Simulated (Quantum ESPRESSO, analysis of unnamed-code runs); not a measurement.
# Vibrations at Be_B in BN (F-43m) from displaced atoms (Quantum ESPRESSO)

Aim: the highest vibrational modes at Be_B in BN (F-43m), charge 0, from forces under small displacements. Model: a cell of 128 host atoms with 1 B taken out and 1 Be put in.

Calculated with Quantum ESPRESSO 7.5; Quantum ESPRESSO plane-wave DFT, PBE, GBRV 1.5 PBE potentials; relaxation and finite-displacement force constants of a defect supercell.

## 1. Set-up

The cell holds 128 atoms: 63 B, 64 N and 1 Be. Its edges and angles: a = 10.251 Å, b = 10.251 Å, c = 10.251 Å, α = 60.0°, β = 60.0°, γ = 60.0°. It derives from BN. Nearest the centre at fractional (0.500, 0.500, 0.500): Be85 at 0.03 Å, N54 at 1.57 Å, N86 at 1.57 Å, N78 at 1.58 Å, N84 at 1.61 Å, B115 at 2.54 Å, B79 at 2.54 Å, B117 at 2.54 Å.

The host's cell was relaxed beforehand at this level; the supercell's shortest repeat is 10.3 Å, and it is sampled at the zone centre.

## 2. Relaxation

Harmonic modes want a structure without forces; the start is slightly displaced and has no symmetry.

File pw.in:

```
&CONTROL
  calculation = 'relax'
  prefix = 'pwscf'
  outdir = './tmp'
  pseudo_dir = './pseudo'
  tprnfor = .true.
  disk_io = 'low'
  nstep = 90
  forc_conv_thr = 0.00047
  etot_conv_thr = 0.0001
/
&SYSTEM
  ibrav = 0
  nat = 128
  ntyp = 3
  ecutwfc = 45
  ecutrho = 360
  nbnd = 265
  occupations = 'smearing'
  smearing = 'fd'
  degauss = 0.00073499
  nspin = 2
  starting_magnetization(1) = 0.1667
  starting_magnetization(2) = 0.1
  starting_magnetization(3) = 0.125
  tot_magnetization = 1
  nosym = .true.
/
&ELECTRONS
  conv_thr = 1d-07
  electron_maxstep = 100
  mixing_beta = 0.3
/
&IONS
  ion_dynamics = 'bfgs'
/
ATOMIC_SPECIES
B     10.8100 b_pbe_v1.4.uspp.F.UPF
N     14.0070 n_pbe_v1.2.uspp.F.UPF
Be     9.0122 be_pbe_v1.4.uspp.F.UPF
CELL_PARAMETERS angstrom
   0.0000000000    7.2487577821    7.2487577821
   7.2487577821    0.0000000000    7.2487577821
   7.2487577821    7.2487577821    0.0000000000
ATOMIC_POSITIONS angstrom
B      0.0000184523    0.0044811831   -0.0041120678
N      0.8927358452    0.8992746610    0.8912200244
[... 43 atom lines left out ...]
N      6.3642886667    6.3416759858    4.5263648697
B      7.2463597776    7.2341304973    3.6408576925
N      8.1467091259    8.1540846487    4.5185741678
[... 3 atom lines left out ...]
N      6.3427824458    4.5248446112    6.3381642336
B      7.2280791619    5.4244656477    5.4613791998
N      8.1447840066    6.3268516525    6.3477229543
B      9.0820563106    7.2269474176    5.4334405089
N      9.9575611621    8.1284372128    6.3536869600
[... 2 atom lines left out ...]
B      7.2321338702    3.6061373497    7.2687907599
N      8.1472459343    4.5348488192    8.1543456484
B      9.0543300496    5.4289489220    7.2582090210
N      9.9625139363    6.3403914046    8.1551858282
B     10.8907842980    7.2589654467    7.2544967861
[... 12 atom lines left out ...]
N      4.5365715419    6.3278236352    6.3327921775
B      5.4215826912    7.2354581541    5.4394994554
N      6.3309184401    8.1601934992    6.3477593982
B      7.2791351969    9.0400553920    5.4498868723
N      8.1535101855    9.9668315045    6.3209151020
[... 2 atom lines left out ...]
B      5.4362462481    5.4035621015    7.2383766939
N      6.3131311102    6.2938914831    8.1469007746
Be     7.2687611799    7.2494645807    7.2311695965
N      8.1407420069    8.1718117033    8.1572169042
B      9.0616672163    9.0601453008    7.2493337860
[... 3 atom lines left out ...]
B      7.2486474078    5.4166986533    9.0867768023
N      8.1767586064    6.3357093029    9.9786177679
B      9.0666273687    7.2095543902    9.0647031979
[... 13 atom lines left out ...]
B      3.6115629583    7.2620265576    7.2371988020
N      4.5391293150    8.1777190667    8.1501485610
B      5.4275446928    9.0638187115    7.2487273467
N      6.3277588141    9.9739557416    8.1850852457
B      7.2448861022   10.8700935302    7.2330838018
[... 3 atom lines left out ...]
B      5.4658521007    7.2458068561    9.0520521407
N      6.3223645934    8.1554781111    9.9892291136
B      7.2631517128    9.0468158590    9.0481165969
[... 5 atom lines left out ...]
B      7.2195576059    7.2276222708   10.8859562620
[... 4 atom lines left out ...]
N     11.7619586085   11.7809767245   11.7619676931
K_POINTS gamma
```

Started as:

```
OMP_NUM_THREADS=1 mpirun -n 4 pw.x -in pw.in > pw.out
```

The program printed:

```text
[shortened: banners, details of potentials and solvers, and blank lines are left out]
     gamma-point specific algorithms are used
     one sub-group per band group will be used
     scalapack distributed-memory algorithm (size of sub-group:  2*  2 procs)
     bravais-lattice index     =            0
     lattice parameter (alat)  =      19.3721  a.u.
     unit-cell volume          =    5140.6420 (a.u.)^3
     number of atoms/cell      =          128
     number of atomic types    =            3
     number of electrons       =       513.00 (up: 257.00, down: 256.00)
     number of Kohn-Sham states=          265
     kinetic-energy cutoff     =      45.0000  Ry
     charge density cutoff     =     360.0000  Ry
     scf convergence threshold =      1.0E-07
     mixing beta               =       0.3000
     number of iterations used =            8  plain     mixing
     energy convergence thresh.=      1.0E-04
     force convergence thresh. =      4.7E-04
     Exchange-correlation=  SLA  PW   PBX  PBC
                           (   1   4   3   4   0   0   0)
     nstep                     =           90
     crystal axes: (cart. coord. in units of alat)
               a(1) = (   0.000000   0.707107   0.707107 )
               a(2) = (   0.707107   0.000000   0.707107 )
               a(3) = (   0.707107   0.707107   0.000000 )
     PseudoPot. # 1 for B  read from file:
     b_pbe_v1.4.uspp.F.UPF
     Pseudo is Ultrasoft + core correction, Zval =  3.0
     PseudoPot. # 2 for N  read from file:
     n_pbe_v1.2.uspp.F.UPF
     Pseudo is Ultrasoft + core correction, Zval =  5.0
     PseudoPot. # 3 for Be read from file:
     be_pbe_v1.4.uspp.F.UPF
     Pseudo is Ultrasoft, Zval =  4.0
[...]
atomic species   valence    mass     pseudopotential
     B                 3.00    10.81000     B ( 1.00)
     N                 5.00    14.00700     N ( 1.00)
     Be                4.00     9.01220     Be( 1.00)
     Starting magnetic structure
     atomic species   magnetization
     B               0.167
     N               0.100
     Be              0.125
     No symmetry found
     site n.     atom                  positions (alat units)
         1        B      tau(   1) = (   0.0000018   0.0004371  -0.0004011  )
         2        N      tau(   2) = (   0.0870852   0.0877231   0.0869373  )
         3        B      tau(   3) = (   0.1768647   0.1787377  -0.0007202  )
         4        N      tau(   4) = (   0.2642571   0.2658818   0.0889106  )
[...]
number of k points=     1  Fermi-Dirac smearing, width (Ry)=  0.0007
                       cart. coord. in units 2pi/alat
        k(    1) = (   0.0000000   0.0000000   0.0000000), wk =   1.0000000
     Dense  grid:   296526 G-vectors     FFT dimensions: ( 120, 120, 120)
     Smooth grid:   105016 G-vectors     FFT dimensions: (  90,  90,  90)
     Generating pointlists ...
     new r_m :   0.0611 (alat units)  1.1835 (a.u.) for type    1
     new r_m :   0.0611 (alat units)  1.1835 (a.u.) for type    2
     new r_m :   0.0623 (alat units)  1.2074 (a.u.) for type    3
     starting charge     512.9815, renormalised to     513.0000
     Self-consistent Calculation
     iteration #  1     ecut=    45.00 Ry     beta= 0.30
     total energy              =   -1729.41440214 Ry
     estimated scf accuracy    <      15.20163180 Ry
     total magnetization       =     1.00 Bohr mag/cell
     absolute magnetization    =     1.69 Bohr mag/cell
     iteration #  2     ecut=    45.00 Ry     beta= 0.30
     total energy              =   -1730.11491299 Ry
     estimated scf accuracy    <       2.84216957 Ry
     total magnetization       =     1.00 Bohr mag/cell
[...]
[... 72 further cycles ...]
[...]
iteration #  7     ecut=    45.00 Ry     beta= 0.30
     total energy              =   -1730.81064442 Ry
     estimated scf accuracy    <          1.9E-09 Ry
     total magnetization       =     1.00 Bohr mag/cell
     absolute magnetization    =     1.13 Bohr mag/cell
     iteration #  8     ecut=    45.00 Ry     beta= 0.30
     Magnetic moment per site  (integrated on atomic sphere of radius R)
     atom   1 (R=0.061)  charge=  0.9549  magn=  0.0000
     atom   2 (R=0.061)  charge=  3.0812  magn=  0.0062
     atom   3 (R=0.061)  charge=  0.9551  magn= -0.0001
     atom   4 (R=0.061)  charge=  3.0808  magn=  0.0074
[...]
End of self-consistent calculation
 ------ SPIN UP ------------
          k = 0.0000 0.0000 0.0000 ( 13115 PWs)   bands (ev):
   -85.1619  -9.1078  -7.7083  -7.6835  -7.6816  -7.6809  -7.6385  -7.6366
    -7.6363  -7.5138  -7.1843  -7.1840  -7.1653  -7.1493  -7.1490  -6.8871
    -5.5099  -5.5096  -5.5021  -5.4906  -5.4904  -5.4897  -5.4890  -5.4886
    -5.4592  -5.4571  -5.4567  -5.3038  -4.9321  -4.9306  -4.9305  -4.9182
[...]
17.8650
 ------ SPIN DOWN ----------
          k = 0.0000 0.0000 0.0000 ( 13115 PWs)   bands (ev):
   -85.1582  -9.0937  -7.6926  -7.6667  -7.6661  -7.6653  -7.6235  -7.6233
    -7.6232  -7.5008  -7.1694  -7.1691  -7.1454  -7.1342  -7.1339  -6.8651
    -5.4929  -5.4926  -5.4803  -5.4747  -5.4739  -5.4738  -5.4718  -5.4711
    -5.4405  -5.4400  -5.4396  -5.2862  -4.9126  -4.9125  -4.9116  -4.9031
[...]
17.8678
     the spin up/dw Fermi energies are    11.5159   11.1609 ev
!    total energy              =   -1730.81064442 Ry
     estimated scf accuracy    <          4.1E-10 Ry
     smearing contrib. (-TS)   =      -0.00004214 Ry
     internal energy E=F+TS    =   -1730.81060229 Ry
     The total energy is F=E-TS. E is the sum of the following terms:
     one-electron contribution =     268.35110785 Ry
     hartree contribution      =     237.14071110 Ry
     xc contribution           =    -549.22619309 Ry
     ewald contribution        =   -1687.07622815 Ry
     total magnetization       =     1.00 Bohr mag/cell
     absolute magnetization    =     1.13 Bohr mag/cell
     convergence has been achieved in   8 iterations
     Forces acting on atoms (cartesian axes, Ry/au):
     atom    1 type  1   force =    -0.00011713   -0.00010978    0.00008641
     atom    2 type  2   force =    -0.00008022   -0.00028992    0.00018616
     atom    3 type  1   force =     0.00000122   -0.00012958    0.00019852
     atom    4 type  2   force =    -0.00001970   -0.00013345    0.00019002
[...]
Total force =     0.002859     Total SCF correction =     0.000014
     Energy error            =      3.9E-05 Ry
     Gradient error          =      5.0E-04 Ry/Bohr
     number of scf cycles    =   9
     number of bfgs steps    =   8
     energy             old  =   -1730.8106054409 Ry
     energy             new  =   -1730.8106444229 Ry
     CASE: energy            _new < energy            _old
     new trust radius        =       0.0019618798 bohr
     new conv_thr            =       0.0000000010 Ry
ATOMIC_POSITIONS (angstrom)
B               -0.0016385687       -0.0003622383       -0.0020339656
N                0.9024166681        0.9039472459        0.9056197168
B                1.8114523574        1.8131431957       -0.0029547419
N                2.7140201438        2.7155800412        0.9062371483
[...]
Generating pointlists ...
     Self-consistent Calculation
     iteration #  1     ecut=    45.00 Ry     beta= 0.30
     total energy              =   -1730.81065413 Ry
     estimated scf accuracy    <       0.00000326 Ry
     total magnetization       =     1.00 Bohr mag/cell
     absolute magnetization    =     1.13 Bohr mag/cell
     iteration #  2     ecut=    45.00 Ry     beta= 0.30
     total energy              =   -1730.81065422 Ry
     estimated scf accuracy    <       0.00000081 Ry
     total magnetization       =     1.00 Bohr mag/cell
[...]
iteration #  6     ecut=    45.00 Ry     beta= 0.30
     total energy              =   -1730.81065429 Ry
     estimated scf accuracy    <          1.7E-09 Ry
     total magnetization       =     1.00 Bohr mag/cell
     absolute magnetization    =     1.13 Bohr mag/cell
     iteration #  7     ecut=    45.00 Ry     beta= 0.30
     Magnetic moment per site  (integrated on atomic sphere of radius R)
     atom   1 (R=0.061)  charge=  0.9550  magn=  0.0000
     atom   2 (R=0.061)  charge=  3.0811  magn=  0.0062
     atom   3 (R=0.061)  charge=  0.9550  magn= -0.0001
     atom   4 (R=0.061)  charge=  3.0808  magn=  0.0074
[...]
End of self-consistent calculation
 ------ SPIN UP ------------
          k = 0.0000 0.0000 0.0000 ( 13115 PWs)   bands (ev):
   -85.1624  -9.1078  -7.7078  -7.6834  -7.6813  -7.6811  -7.6385  -7.6366
    -7.6365  -7.5139  -7.1843  -7.1842  -7.1652  -7.1493  -7.1492  -6.8870
    -5.5098  -5.5098  -5.5019  -5.4906  -5.4905  -5.4899  -5.4888  -5.4887
    -5.4590  -5.4568  -5.4567  -5.3039  -4.9322  -4.9306  -4.9305  -4.9181
[...]
17.8644
 ------ SPIN DOWN ----------
          k = 0.0000 0.0000 0.0000 ( 13115 PWs)   bands (ev):
   -85.1587  -9.0937  -7.6922  -7.6665  -7.6658  -7.6656  -7.6235  -7.6234
    -7.6233  -7.5009  -7.1694  -7.1693  -7.1453  -7.1342  -7.1341  -6.8650
    -5.4928  -5.4928  -5.4801  -5.4749  -5.4741  -5.4739  -5.4715  -5.4713
    -5.4403  -5.4397  -5.4396  -5.2863  -4.9126  -4.9124  -4.9117  -4.9031
[...]
17.8672
     the spin up/dw Fermi energies are    11.5153   11.1611 ev
!    total energy              =   -1730.81065429 Ry
     estimated scf accuracy    <          3.4E-10 Ry
     smearing contrib. (-TS)   =      -0.00004071 Ry
     internal energy E=F+TS    =   -1730.81061358 Ry
     The total energy is F=E-TS. E is the sum of the following terms:
     one-electron contribution =     268.35168235 Ry
     hartree contribution      =     237.14044207 Ry
     xc contribution           =    -549.22622025 Ry
     ewald contribution        =   -1687.07651775 Ry
     total magnetization       =     1.00 Bohr mag/cell
     absolute magnetization    =     1.13 Bohr mag/cell
     convergence has been achieved in   7 iterations
     Forces acting on atoms (cartesian axes, Ry/au):
     atom    1 type  1   force =    -0.00002819   -0.00014450    0.00007548
     atom    2 type  2   force =     0.00000479   -0.00013631    0.00013888
     atom    3 type  1   force =     0.00001967   -0.00015966    0.00017984
     atom    4 type  2   force =    -0.00000575   -0.00007976    0.00012762
[...]
Total force =     0.002058     Total SCF correction =     0.000021
     Energy error            =      9.9E-06 Ry
     Gradient error          =      3.5E-04 Ry/Bohr
     bfgs converged in  10 scf cycles and   9 bfgs steps
     (criteria: energy <  1.0E-04 Ry, force <  4.7E-04 Ry/Bohr)
     End of BFGS Geometry Optimization
     Final energy             =   -1730.8106542941 Ry
Begin final coordinates
ATOMIC_POSITIONS (angstrom)
B               -0.0016385687       -0.0003622383       -0.0020339656
N                0.9024166681        0.9039472459        0.9056197168
B                1.8114523574        1.8131431957       -0.0029547419
N                2.7140201438        2.7155800412        0.9062371483
[...]
End final coordinates
   JOB DONE.
```

The job ended after 13 min (4 MPI ranks of Intel Xeon Platinum 8488C (Sapphire Rapids), shared host; peak memory 1.9 GiB).

Step by step:

| step | energy less that of the first step (eV) |
| --- | --- |
| 0 | 0.0000 |
| 1 | -1.5319 |
| 2 | -1.6804 |
| 3 | -1.7148 |
| 4 | -1.7271 |
| 5 | -1.7322 |
| 6 | -1.7348 |
| 7 | -1.7363 |
| 8 | -1.7368 |
| 9 | -1.7370 |

The atoms that moved most (Å):

| atom | dx | dy | dz | length |
| --- | --- | --- | --- | --- |
| N54 | 0.054 | -0.042 | -0.053 | 0.087 |
| N86 | 0.059 | 0.028 | 0.053 | 0.084 |
| N78 | -0.046 | 0.039 | -0.052 | 0.080 |
| N84 | -0.032 | -0.011 | 0.066 | 0.074 |
| B93 | -0.005 | 0.058 | -0.008 | 0.059 |
| B79 | -0.046 | 0.018 | -0.013 | 0.051 |
| B53 | 0.039 | 0.014 | -0.028 | 0.049 |
| B7 | 0.027 | 0.018 | 0.026 | 0.041 |

First to last step the energy falls by 1.737 eV; the largest move, 0.09 Å, is that of N54.

## 3. Displaced atoms

Forces at +u and −u give one row of force constants by a central difference; the threshold is tighter, since small differences of forces are read.

5 atoms, the light atom and those nearest to it (N54, N78, N84, Be85 and N86) are moved by ±0.015 Å along x, y and z, one at a time: 30 runs. The first:

File pw.in:

```
&CONTROL
  calculation = 'scf'
  prefix = 'pwscf'
  outdir = './tmp'
  pseudo_dir = './pseudo'
  tprnfor = .true.
  disk_io = 'low'
/
&SYSTEM
  ibrav = 0
  nat = 128
  ntyp = 3
  ecutwfc = 45
  ecutrho = 360
  nbnd = 265
  occupations = 'smearing'
  smearing = 'fd'
  degauss = 0.00073499
  nspin = 2
  starting_magnetization(1) = 0.1667
  starting_magnetization(2) = 0.1
  starting_magnetization(3) = 0.125
  tot_magnetization = 1
  nosym = .true.
/
&ELECTRONS
  conv_thr = 3d-09
  electron_maxstep = 100
  mixing_beta = 0.3
  startingpot = 'file'
  startingwfc = 'file'
/
ATOMIC_SPECIES
B     10.8100 b_pbe_v1.4.uspp.F.UPF
N     14.0070 n_pbe_v1.2.uspp.F.UPF
Be     9.0122 be_pbe_v1.4.uspp.F.UPF
CELL_PARAMETERS angstrom
   0.0000000000    7.2487577821    7.2487577821
   7.2487577821    0.0000000000    7.2487577821
   7.2487577821    7.2487577821    0.0000000000
ATOMIC_POSITIONS angstrom
B     -0.0016385687   -0.0003622383   -0.0020339656
N      0.9024166681    0.9039472460    0.9056197168
[... 51 atom lines left out ...]
N      8.2142067623    6.2847024484    6.2951058925
[... 23 atom lines left out ...]
N      6.2846673707    8.1992518226    6.2956682229
[... 5 atom lines left out ...]
N      6.2811965996    6.2825887112    8.2128533683
Be     7.2581464813    7.2581169502    7.2372269496
N      8.1998706668    8.1997989251    8.2105556456
[... 4 atom lines left out ...]
B      7.2376899199    5.4405921807    9.0551326088
[... 36 atom lines left out ...]
N     11.7754818295   11.7760164061   11.7798067594
K_POINTS gamma
```

The program printed:

```text
[shortened: banners, details of potentials and solvers, and blank lines are left out]
[banner, memory and clock lines left out]
     gamma-point specific algorithms are used
     one sub-group per band group will be used
     bravais-lattice index     =            0
     lattice parameter (alat)  =      19.3721  a.u.
     unit-cell volume          =    5140.6420 (a.u.)^3
     number of atoms/cell      =          128
     number of atomic types    =            3
     number of electrons       =       513.00 (up: 257.00, down: 256.00)
     number of Kohn-Sham states=          265
     kinetic-energy cutoff     =      45.0000  Ry
     charge density cutoff     =     360.0000  Ry
     scf convergence threshold =      3.0E-09
     mixing beta               =       0.3000
     number of iterations used =            8  plain     mixing
     Exchange-correlation=  SLA  PW   PBX  PBC
                           (   1   4   3   4   0   0   0)
     crystal axes: (cart. coord. in units of alat)
[...]
total energy              =   -1730.80986789 Ry
     estimated scf accuracy    <       0.01658833 Ry
     total magnetization       =     1.00 Bohr mag/cell
[...]
iteration # 10     ecut=    45.00 Ry     beta= 0.30
[...]
k = 0.0000 0.0000 0.0000 ( 13115 PWs)   bands (ev):
   -85.1831  -9.1079  -7.7077  -7.6832  -7.6812  -7.6811  -7.6389  -7.6373
[...]
k = 0.0000 0.0000 0.0000 ( 13115 PWs)   bands (ev):
   -85.1794  -9.0938  -7.6920  -7.6665  -7.6655  -7.6654  -7.6242  -7.6240
[...]
the spin up/dw Fermi energies are    11.5143   11.1616 ev
!    total energy              =   -1730.81035794 Ry
     estimated scf accuracy    <          7.5E-10 Ry
[...]
total magnetization       =     1.00 Bohr mag/cell
     absolute magnetization    =     1.13 Bohr mag/cell
     convergence has been achieved in  10 iterations
     Forces acting on atoms (cartesian axes, Ry/au):
     atom    1 type  1   force =    -0.00006426   -0.00009430    0.00006088
[...]
Total force =     0.023321     Total SCF correction =     0.000041
```

Elapsed: 80 s, on 4 MPI ranks; peak memory 2 GiB.

Force on Be85 when it is itself moved (eV/Å):

| move | Fx | Fy | Fz |
| --- | --- | --- | --- |
| −x | 0.3089 | -0.0151 | 0.0126 |
| +x | -0.3076 | 0.0173 | -0.0198 |
| −y | -0.0165 | 0.3104 | 0.0125 |
| +y | 0.0159 | -0.3063 | -0.0196 |
| −z | 0.0159 | 0.0172 | 0.3039 |
| +z | -0.0165 | -0.0149 | -0.3128 |

The 30 runs took 41 min together.

## 4. The modes

The force constants among the moved atoms are symmetrised, corrected on the diagonal by the sum over all atoms, weighted by the masses and diagonalised.

Frequencies (cm⁻¹): 610, 616, 616, 818, 818, 818, 837, 852, 852, 863, 878, 888, 888, 922, 922.

The highest, neighbours within 1.3 cm⁻¹ together:

| mode (cm⁻¹) | modes | mostly on | share |
| --- | --- | --- | --- |
| 922 | 2 | Be85 | 0.53 |
| 888 | 2 | 3 N atoms | 0.98 |
| 878 | 1 | 3 N atoms | 0.93 |
| 863 | 1 | 3 N atoms | 0.77 |
| 852 | 2 | N84 | 0.87 |
| 837 | 1 | 3 N atoms | 1.00 |
| 818 | 3 | 4 N atoms | 0.92 |

## 5. Summary of results

```yaml
atoms_displaced: 5
highest_modes: 922 (2 modes), 888 (2 modes), 878, 863 cm⁻¹
highest_mode_lies_on: Be85, share 0.53
```

What this shows: The highest mode lies at 922 cm⁻¹, with a share of 0.53 on Be85. In the relaxed cell the nearest neighbours of Be85 are N78 at 1.65 Å, N54 at 1.65 Å and N86 at 1.65 Å. The host's spectrum isn't part of this session; modes inside it are discrete here only because the other atoms are held. The runs told in this session's steps took 54 min of wall time together, on 4 MPI ranks. Limits: harmonic modes at zero temperature, one cell at the zone centre, and PBE's own bond lengths, which move frequencies by a few per cent; hydrogen in a bridge or a short hydrogen bond is strongly anharmonic, and modes on the outer displaced atoms depend on the cut.

[Logs are printed without paths, hosts, clocks, repeated set-up lines and the standing remarks that a program may print on its own settings, such as how far it seeks lower states.]

[Hosts, paths, dates, database ids (printed as entryN), source tags and the programs' standing remarks are cut or masked in the printed files.]
